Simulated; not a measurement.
## Ionisation potential and electron affinity of PtSSe/PtSSe (1T bilayer)

How far do hybrids and GW move each band edge of PtSSe/PtSSe (1T bilayer) on an absolute scale?

Main program and level: unnamed code; density functionals and G0W0, plane waves, PAW, Coulomb interaction cut off across the vacuum.

**1. Starting point**

The cell holds 6 atoms: 2 Pt, 2 S and 2 Se. Cell: a = 3.588 Å, b = 3.588 Å, c = 40.100 Å, α = 90.0°, β = 90.0°, γ = 120.0°. Regions: layer 1 (PtSSe), 3 atoms (1 Pt, 1 S and 1 Se); layer 2 (PtSSe), 3 atoms (1 Pt, 1 S and 1 Se). Vacuum lies along c.

Structure file:

```cif
data_structure
_symmetry_space_group_name_H-M 'P 1'
_symmetry_Int_Tables_number 1
_cell_length_a 3.5877
_cell_length_b 3.5877
_cell_length_c 40.1000
_cell_angle_alpha 90.000
_cell_angle_beta 90.000
_cell_angle_gamma 120.000
_cell_volume 447.00
loop_
_atom_site_label
_atom_site_type_symbol
_atom_site_fract_x
_atom_site_fract_y
_atom_site_fract_z
_atom_site_occupancy
Pt1 Pt 0.00000 0.00000 0.42820 1
S2 S 0.33333 0.66667 0.45809 1
Se3 Se 0.66667 0.33333 0.39478 1
Pt4 Pt 0.66667 0.33333 0.57523 1
S5 S 0.00000 0.00000 0.60522 1
Se6 Se 0.33333 0.66667 0.54187 1
```

The structure was relaxed with PBEsol-D3(BJ). In the band run's own cell and settings the largest force is 0.08 eV/Å. The runs that relaxed it are not among those shown. Spin-orbit coupling is left out unless a step names it. The Coulomb interaction is cut off across the vacuum.

**2. PBEsol, 6×6×1 mesh**

Levels along a band path, at the cheap level, show where the edges lie and whether the meshes to come will hold them.

This step: DFT, PBEsol, plane waves, PAW; PAW set soft_1.

File input.yaml:

```yaml
crystal:
  lattice:
    - [3.5876961505, 0.0, 0.0]
    - [-1.7938480753, 3.1070360074, 0.0]
    - [0.0, 0.0, 40.1]
  atoms:
    - { symbol: Pt, position: [0.0, 0.0, 0.4282011685] }
    - { symbol: S, position: [0.3333333333, 0.6666666667, 0.4580853978] }
    - { symbol: Se, position: [0.6666666667, 0.3333333333, 0.3947773364] }
    - { symbol: Pt, position: [0.6666666667, 0.3333333333, 0.5752254939] }
    - { symbol: S, position: [0.0, 0.0, 0.6052226636] }
    - { symbol: Se, position: [0.3333333333, 0.6666666667, 0.5418687614] }
  periodic: [true, true, false]
kpoints:
  mp_grid: { grid: [6, 6, 1] }
  band_path:
    path:
      - [0, 0, 0]
      - [0.5, 0, 0]
      - [0.3333333333333, 0.3333333333333, 0]
      - [0, 0, 0]
    npoints: 10
hamiltonian:
  xc: pbesol
  pseudopotentials: { kind: paw, paw: { folder: soft_1 }, xc_functional: pbe }
scf:
  occupations: { method: fermi_dirac, width: 0.02 }
  n_extra_bands: 6
output:
  eigenvalues: true
  forces: true
  stress: true
  write_density: true
  write_potential: true
  elf: true
  volumetric_format: npy
```

On the command line:

```bash
dft run input.yaml --threads 8 --pin off --max-ram 17510MiB --backend cpu --events-out ev --progress --plain --runs-dir out
```

Numbers of over 12 decimals in the logs are rounded to 6 here.

Log:

```text
scf.n_extra_bands = 6 over 40 filled bands (N_el = 80.0): the run solves 46 bands
Engine: dft, aarch64-unknown-linux-gnu
Pseudopotentials: kind: paw
Pseudopotential: Pt, paw, valence charge 18, recommended cutoff 420 eV (normal), soft_1/Pt.paw
Pseudopotential: S, paw, valence charge 6, recommended cutoff 420 eV (normal), soft_1/S.paw
Pseudopotential: Se, paw, valence charge 16, recommended cutoff 420 eV (normal), soft_1/Se.paw
Functional definition: PBEsol
  exchange = pbesol_x
  correlation = pbesol_c
Crystal: 6 atoms, lattice volume = 446.999 Å³
Basis set: ecut = 420 eV, 8577 PW (Γ), exchange–correlation on 48×48×540 points (8 copies of the dense FFT grid, shifted against one another)
Bands: 46, of which v1, the nominal top of the filled ones, is band 40 counted from 1 (39 counted from 0)
Symmetry: 6 space group operations
Space group: P3m1 (ITA 156), of the structure as read, at distance tolerance 7.6e-5 Å
k-points: 7 of 36 (time reversal used)
Non-local potential: Pt, projectors of the file, l = 0: 3, l = 1: 2, l = 2: 2, l = 3: 1
Non-local potential: S, projectors of the file, l = 0: 2, l = 1: 2, l = 2: 1
Non-local potential: Se, projectors of the file, l = 0: 2, l = 1: 2, l = 2: 3, l = 3: 1
PAW form: soft (Blöchl's): semilocal exchange-correlation on the pseudo side does not see the compensation charge
PAW frozen core: Pt, regenerated for the run's functional, and the local potential with it (the file was generated under x = pbe(κ = 0.804, μ = 0.219515), c = pbe(β = 0.066725))
PAW frozen core: S, regenerated for the run's functional, and the local potential with it (the file was generated under x = pbe(κ = 0.804, μ = 0.219515), c = pbe(β = 0.066725))
PAW frozen core: Se, regenerated for the run's functional, and the local potential with it (the file was generated under x = pbe(κ = 0.804, μ = 0.219515), c = pbe(β = 0.066725))
PAW one-centre angular grid: Pt, 590 points (default); XC on 64 Gauss nodes
PAW one-centre angular grid: S, 110 points (default); XC on 64 Gauss nodes
PAW one-centre angular grid: Se, 590 points (default); XC on 64 Gauss nodes
Initial density: superposition of atomic densities (neutral atoms: chi_scale 0, normalization atom)
Initial wavefunctions: pseudopotential atomic-orbital guess
Functional: x = pbesol(κ = 0.804, μ = 0.123457), c = pbesol(β = 0.046)
SCF iter   1: F=—  HF=-37393.384103 eV  |F-HF|=—  |Δ(HF+E_count)|=         —  Δρ=4.62e-2  dr2=1.12e1  ethr=3.10e-3  ⟨swp⟩=16.9  Hψ=2193  notcnv=0
preconditioner: auto → Resta (q_TF=auto, 2.048 Å⁻¹)  ε∞=2.9  [insulator: Δε(μ)=1.562 eV  Ē_g=8.429 eV  σ=0.020 eV  W_gap=1.00  n_scr=56 (ndim 8)  ℏωp=11.7 eV  f_vac=0.702  D(μ)=0.00/eV (n_scr^D=0)  ε∞_Penn≈2.9  vacuum switching on, ρ_ref=5.2e-3 e/Å³]
SCF iter   2: F=—  HF=-37391.968715 eV  |F-HF|=—  |Δ(HF+E_count)|=    1.42e0  Δρ=2.27e-2  dr2=4.64e0  ethr=3.10e-3  ⟨swp⟩=4.6  Hψ=870  notcnv=0  defer=14
SCF iter   3: F=—  HF=-37391.212433 eV  |F-HF|=—  |Δ(HF+E_count)|=   7.56e-1  Δρ=1.02e-2  dr2=5.47e-1  ethr=3.10e-3  ⟨swp⟩=3.9  Hψ=677  notcnv=0  defer=8
SCF iter   4: F=—  HF=-37391.237975 eV  |F-HF|=—  |Δ(HF+E_count)|=   2.55e-2  Δρ=6.88e-3  dr2=9.61e-1  ethr=6.84e-4  ⟨swp⟩=4.3  Hψ=723  notcnv=0  defer=13
SCF iter   5: F=—  HF=-37391.159837 eV  |F-HF|=—  |Δ(HF+E_count)|=   7.81e-2  Δρ=1.40e-3  dr2=2.88e-2  ethr=6.84e-4  ⟨swp⟩=3.7  Hψ=448  notcnv=0  defer=9
SCF iter   6: F=—  HF=-37391.161754 eV  |F-HF|=—  |Δ(HF+E_count)|=   1.92e-3  Δρ=7.61e-4  dr2=1.06e-2  ethr=3.59e-5  ⟨swp⟩=4.3  Hψ=751  notcnv=0  defer=10
SCF iter   7: F=—  HF=-37391.161207 eV  |F-HF|=—  |Δ(HF+E_count)|=   5.47e-4  Δρ=4.25e-4  dr2=3.43e-3  ethr=1.32e-5  ⟨swp⟩=2.1  Hψ=449  notcnv=0  defer=10
SCF iter   8: F=—  HF=-37391.161080 eV  |F-HF|=—  |Δ(HF+E_count)|=   1.27e-4  Δρ=2.35e-4  dr2=1.44e-3  ethr=4.28e-6  ⟨swp⟩=2.6  Hψ=488  notcnv=0  defer=10
SCF iter   9: F=—  HF=-37391.160982 eV  |F-HF|=—  |Δ(HF+E_count)|=   9.78e-5  Δρ=9.02e-5  dr2=6.12e-5  ethr=1.80e-6  ⟨swp⟩=2.4  Hψ=416  notcnv=0  defer=10
SCF iter  10: F=—  HF=-37391.161064 eV  |F-HF|=—  |Δ(HF+E_count)|=   8.20e-5  Δρ=3.74e-5  dr2=8.92e-6  ethr=7.65e-8  ⟨swp⟩=3.0  Hψ=671  notcnv=0  defer=10
SCF iter  11: F=—  HF=-37391.161068 eV  |F-HF|=—  |Δ(HF+E_count)|=   3.74e-6  Δρ=1.34e-5  dr2=1.54e-6  ethr=1.11e-8  ⟨swp⟩=3.1  Hψ=606  notcnv=0  defer=10
SCF iter  12: F=—  HF=-37391.161069 eV  |F-HF|=—  |Δ(HF+E_count)|=   8.99e-7  Δρ=4.28e-6  dr2=1.76e-7  ethr=1.93e-9  ⟨swp⟩=2.9  Hψ=588  notcnv=0  defer=10
SCF iter  13: F=-37391.161069 eV  HF=-37391.161069 eV  |F-HF|=2.17e-8  |Δ(HF+E_count)|=   7.86e-8  Δρ=1.91e-6  dr2=2.70e-8  ethr=1.25e-10  ⟨swp⟩=29.3  Hψ=3549  notcnv=0
SCF 1 converged in 13 iterations: F = -37391.161069 eV  dr2 = 2.70e-8
[...]
NSCF: frozen V_eff on 31 k-points
WARN: The input density's exchange-correlation potential varies sharply where the density is thin. Do not read a vacuum level from v_tot or v_xc, or from such a field of the output density. On a cell that repeats whose density bears no net charge and no dipole along the vacuum's axis use v_es (v_loc + v_h of the components); under efield.dipole_correction with no amplitude use v_es + v_field, which holds any external [...]
SCF converged after 13 iterations
Free energy (F): -37391.161069 eV
Harris-Foulkes:  -37391.161069 eV  (|F-HF|=2.17e-8)
Internal energy: -37391.161069 eV  (E = F + TS)
E sigma→0 (E₀):  -37391.161069 eV
Fermi energy:    -5.083582 eV
--- Per-component energies (eV) ---
  E_band       = -2671.343928
  E_kinetic    = 1625.320787
  E_local      = -346607.744160  (includes V_loc(G=0)·N_el)
  E_nonlocal   = -222.245977
  E_hartree    = 172229.843910
  E_xc         = -807.015349
  E_vxc        = -887.376082  (∫ρ·V_xc dr)
  E_paw        = -24049.053620  (= ΣΔE_a)
  E_vpaw       = -1038.977139  (= ΣTr[D̂ρ^β])
  E_aug_tail   = 0.001515  (compensation charges beyond the density's cutoff)
  E_ewald      = 160437.016960
  E_core_change = 2.714865  (= ΣΔE_core)
  E_smearing   = -0.000000  (= −TS)
  E_closure    = 0.000000  (closes the sum)
  Σ components = -37391.161069   (vs F -37391.161069, Δ=0.00e0)
--- Forces (eV/Å), atoms counted from 1 ---
  atom   1  Pt     0.00000000    -0.00000000    -0.07651058
  atom   2  S      0.00000000     0.00000000    -0.03888529
  atom   3  Se    -0.00000000     0.00000000    -0.06931483
  atom   4  Pt    -0.00000000    -0.00000000     0.07748674
  atom   5  S     -0.00000000     0.00000000     0.05543770
  atom   6  Se    -0.00000000     0.00000000     0.05174518
  max |Σ_I F_I| component: 4.11e-5 eV/Å
--- 2D stress c σ (N/m, compression-positive) ---
        2.484480       0.000000       0.000000
        0.000000       2.484480       0.000000
        0.000000       0.000000       0.000000
  P = ½ c Tr σ = 2.4845 N/m
--- Band table (eV; the first three rows and the last of 7) ---
  k-point 0: bands = [... 36 lower, -6.4058, -6.0312, -5.8300, -5.8300, -3.0797, -3.0797, -2.4992 (-2.4992°), -2.4992 (-2.4992°), ... 2 higher]
  k-point 1: bands = [... 36 lower, -6.4101, -5.8354, -5.7226, -5.5916, -4.4479, -3.8327, -3.4477, -2.8663, ... 2 higher]
  k-point 2: bands = [... 36 lower, -7.1587, -6.7711, -6.5860, -6.1779, -4.3402, -3.5714, -3.5066, -2.9198, ... 2 higher]
  k-point 6: bands = [... 36 lower, -7.3164, -7.1925, -6.5850, -6.4702, -4.5996, -4.0872, -4.0431, -3.4292, ... 2 higher]
  ° read free of the cell's end (the report's vacuum.weakly_bound_levels)
```

The job ended after 8 s (8 threads of Arm Neoverse V1, shared host; peak memory 1.4 GiB; 61 s of CPU time).

Reading the cycles: dr2 is the Hartree energy of the density residual (eV), the measure of convergence; HF is the Harris–Foulkes estimate of the energy, which meets the free energy F at convergence.

This step gave:

```
filled bands                    : 40
gap                             : 0.8285 eV
valence top at                  : k = (0.100, 0.100, 0.000)
conduction bottom at            : k = (0.250, 0.000, 0.000)
least direct gap                : 0.9606 eV
cell height                     : 40.1 Å
thickness between outer atoms   : 8.439 Å
ionisation potential (top face) : 6.197 eV
electron affinity (top face)    : 5.369 eV
```

The gap is indirect, with the least direct gap 0.13 eV higher.

Table of planar mean of the electrostatic potential energy by height above the sheet's middle:

| height above the sheet's middle (Å) | planar mean of the electrostatic potential energy (eV) |
| --- | --- |
| -11.0 | -0.636 |
| -10.5 | -0.636 |
| -10.0 | -0.636 |
| -9.5 | -0.636 |
| -9.0 | -0.636 |
| -8.5 | -0.637 |
| -8.0 | -0.637 |
| -7.5 | -0.640 |
| -7.0 | -0.651 |
| -6.5 | -0.696 |
| -6.0 | -0.889 |
| -5.5 | -1.71 |
| -5.0 | -5.33 |
| -4.5 | -8.13 |
| -4.0 | -9.40 |
| -3.5 | -15.0 |
| -3.0 | -19.1 |
| -2.5 | -17.7 |
| -2.0 | -14.1 |
| -1.5 | -11.4 |
| -1.0 | -5.18 |
| -0.5 | -1.19 |
| 0.0 | -0.613 |
| 0.5 | -1.62 |
| 1.0 | -5.89 |
| 1.5 | -7.61 |
| 2.0 | -9.72 |
| 2.5 | -15.7 |
| 3.0 | -18.7 |
| 3.5 | -16.4 |
| 4.0 | -12.8 |
| 4.5 | -10.0 |
| 5.0 | -3.18 |
| 5.5 | -0.142 |
| 6.0 | 0.465 |
| 6.5 | 0.598 |
| 7.0 | 0.628 |
| 7.5 | 0.634 |
| 8.0 | 0.636 |
| 8.5 | 0.636 |
| 9.0 | 0.636 |
| 9.5 | 0.636 |
| 10.0 | 0.636 |
| 10.5 | 0.636 |
| 11.0 | 0.636 |

**3. HSE06, 6×6×1 mesh**

HSE06 mixes in a quarter of exact exchange at short range. Exchange couples all pairs of k points, which makes a full band path dear, so levels are read on the mesh and at chosen points.

This step: DFT, HSE06, plane waves, PAW; PAW set soft_1.

File input.yaml:

```yaml
crystal:
  lattice:
    - [3.5876961505, 0.0, 0.0]
    - [-1.7938480753, 3.1070360074, 0.0]
    - [0.0, 0.0, 40.1]
  atoms:
    - { symbol: Pt, position: [0.0, 0.0, 0.4282011685] }
    - { symbol: S, position: [0.3333333333, 0.6666666667, 0.4580853978] }
    - { symbol: Se, position: [0.6666666667, 0.3333333333, 0.3947773364] }
    - { symbol: Pt, position: [0.6666666667, 0.3333333333, 0.5752254939] }
    - { symbol: S, position: [0.0, 0.0, 0.6052226636] }
    - { symbol: Se, position: [0.3333333333, 0.6666666667, 0.5418687614] }
  periodic: [true, true, false]
kpoints:
  mp_grid: { grid: [6, 6, 1] }
  band_path:
    path:
      - [0.0, 0.0, 0.0]
      - [0.5, 0.0, 0.0]
      - [0.3333333333, 0.3333333333, 0.0]
      - [0.1, 0.1, 0.0]
      - [0.25, 0.0, 0.0]
      - [0.2, 0.0, 0.0]
    npoints: 1
hamiltonian:
  xc: hse06
  pseudopotentials: { kind: paw, paw: { folder: soft_1 } }
scf:
  occupations: { method: fixed }
  n_extra_bands: 6
output:
  eigenvalues: true
```

Log:

```text
[...]
davidson cushion auto → on  (no smearing: the cushion is to keep the highest requested band from converging to the state above it; pin scf.eigensolver.cushion to override)
Crystal: 6 atoms, lattice volume = 446.999 Å³
Basis set: ecut = 420 eV, 8577 PW (Γ)
Bands: 46, of which v1, the nominal top of the filled ones, is band 40 counted from 1 (39 counted from 0)
Symmetry: 6 space group operations
[...]
k-points: 7 of 36 (time reversal used)
[...]
iter 1 solved again at ethr=1.43e-2 eV; its pass at ethr=1.00e-1 eV (dr2=1.14e1 eV) is discarded
[...]
SCF iter  13: F=-37793.733218 eV  HF=-37793.733232 eV  |F-HF|=1.41e-5  |Δ(HF+E_count)|=   3.62e-4  Δρ=6.51e-5  dr2=1.94e-5  ethr=2.33e-8  ⟨swp⟩=4.3  Hψ=1710  notcnv=0
SCF 1 stopped early in 13 iterations: F = -37793.733218 eV  dr2 = 1.94e-5
[...]
NSCF: frozen V_eff on 6 k-points
hybrid SCF converged: 2 outer / 13 inner (+13 warm-up), last move |dexx| = 4.65e-6 eV, tail = 2.14e-7 eV
Stability not checked: this state was not tested for a lower state beside it, because the functional holds exact exchange (a hybrid, or Hartree-Fock), whose exchange loop this test does not read (fock_operator; see scf.lower_state_search)
Free energy (F): -37802.151493 eV
Frozen-core exchange: fock
[...]
Internal energy: -37802.151493 eV  (E = F + TS)
E sigma→0 (E₀):  -37802.151493 eV
Fermi energy:    -6.059009 eV
[...]
--- Band table (eV; the first three rows and the last of 7) ---
  k-point 0: bands = [... 36 lower, -6.9497, -6.4618, -6.2245, -6.2245, -2.8827, -2.8827, -2.1540, -2.1540, ... 2 higher]
  k-point 1: bands = [... 36 lower, -7.0506, -6.3445, -6.3260, -6.0590, -4.3182, -3.5540, -3.2400, -2.5105, ... 2 higher]
  k-point 2: bands = [... 36 lower, -7.9546, -7.4649, -7.2309, -6.7773, -4.1763, -3.2866, -3.2854, -2.5511, ... 2 higher]
  k-point 6: bands = [... 36 lower, -8.3323, -8.2181, -7.4247, -7.3427, -4.4328, -3.8588, -3.7396, -3.0522, ... 2 higher]
  the weakly bound empty levels are not read free of the cell's end (exact_exchange)
```

It took 2.2 min on 8 threads; peak memory 7.7 GiB.

This step gave:

- gap: 1.430 eV
- valence top at: k = (0.100, 0.100, 0.000)
- conduction bottom at: k = (0.250, 0.000, 0.000)
- least direct gap: 1.550 eV
- cell height: 40.1 Å
- thickness between outer atoms: 8.439 Å
- ionisation potential (top face): 6.776 eV
- electron affinity (top face): 5.346 eV
- exact-exchange fraction: 0.25

The gap stands +0.60 eV against PBEsol.

[end of part 1 of 2]

[Paths, hosts, dates, memory and timing lines, banners, echoed tables and standing remarks are left out of the program output.]

[Logs are printed without paths, hosts, clocks, repeated set-up lines and the standing remarks that a program may print on its own settings, such as how far it seeks lower states.]

[Runs of the session that timed out or met a known fault of the program may be left out.]

[Cells called generated may have been cut or substituted from an entry of the Crystallography Open Database or the Materials Project.]

[Hosts, paths, dates, database ids (printed as entryN), source tags and the programs' standing remarks are cut or masked in the printed files.]
